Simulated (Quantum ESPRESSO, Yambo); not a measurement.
Two runs on PtSe2 (1T monolayer).

The cell holds 3 atoms: 1 Pt and 2 Se. Cell: a = 3.751 Å, b = 3.751 Å, c = 15.000 Å, α = 90.0°, β = 90.0°, γ = 120.0°. It derives from  ([{'formula': 'PtSe2', 'spacegroup': 164, 'source': 'prototype of the bulk crystal'}]). Vacuum lies along c.

```xyz
3
Lattice="3.7512 0.0000 0.0000 -1.8756 3.2486 0.0000 0.0000 0.0000 15.0000" Properties=species:S:1:pos:R:3
Pt    0.0000    0.0000    7.5000
Se    0.0000    2.1658    8.8046
Se    1.8756    1.0829    6.1954
```

The structure was relaxed with PBE. The runs that relaxed it are not among those shown. Spin-orbit coupling is left out unless a run names it.

The first (Yambo, G0W0 on PBE, norm-conserving files, 6×6×1 mesh, 101 bands, screening to 95.2 eV, Godby-Needs plasmon pole) moved the gap on the mesh from 1.67 eV to 2.74 eV.

What gap does the second give (Yambo, evGW0 on PBE, norm-conserving files, 6×6×1 mesh, 101 bands, screening to 95.2 eV, Godby-Needs plasmon pole, carried to self-consistency)?

2.95 eV, that is +0.21 eV from the first. Updating the levels in G widens the gap a little.

A denser mesh or path gives a starting gap of 1.40 eV: the GW mesh misses a band edge, so its gaps are not the fundamental one.

The runs have no spin polarisation. For a closed low-spin shell that is the natural state; where a d or f shell is open it is a constraint, and the gap is then not the crystal's own.

Wall times in the study that this comes from, which may hold more runs than are used here (PBE, PtSe2, 3 atoms, cutoff 104 Ry), on shared hosts:

| program | run | k-mesh | bands | hardware | wall time |
| --- | --- | --- | --- | --- | --- |
| Quantum ESPRESSO's pw.x | SCF | 9×9×1 | – | 8 MPI ranks of Arm Neoverse V2 | 31 s |
| Quantum ESPRESSO's pw.x | states at fixed density | 6×6×1 | 101 | 8 MPI ranks of Arm Neoverse V2 | 20 s |

Each time is that of one step. Some steps read the files of earlier runs, which need not all be listed here.

[Paths, hosts, dates, memory and timing lines, banners, echoed tables and standing remarks are left out of the program output.]

[Logs are printed without paths, hosts, clocks, repeated set-up lines and the standing remarks that a program may print on its own settings, such as how far it seeks lower states.]

[Runs of the session that timed out or met a known fault of the program may be left out.]

[Hosts, paths, dates, database ids (printed as entryN), source tags and the programs' standing remarks are cut or masked in the printed files.]

[This study's Quantum ESPRESSO runs used version 7.5.]
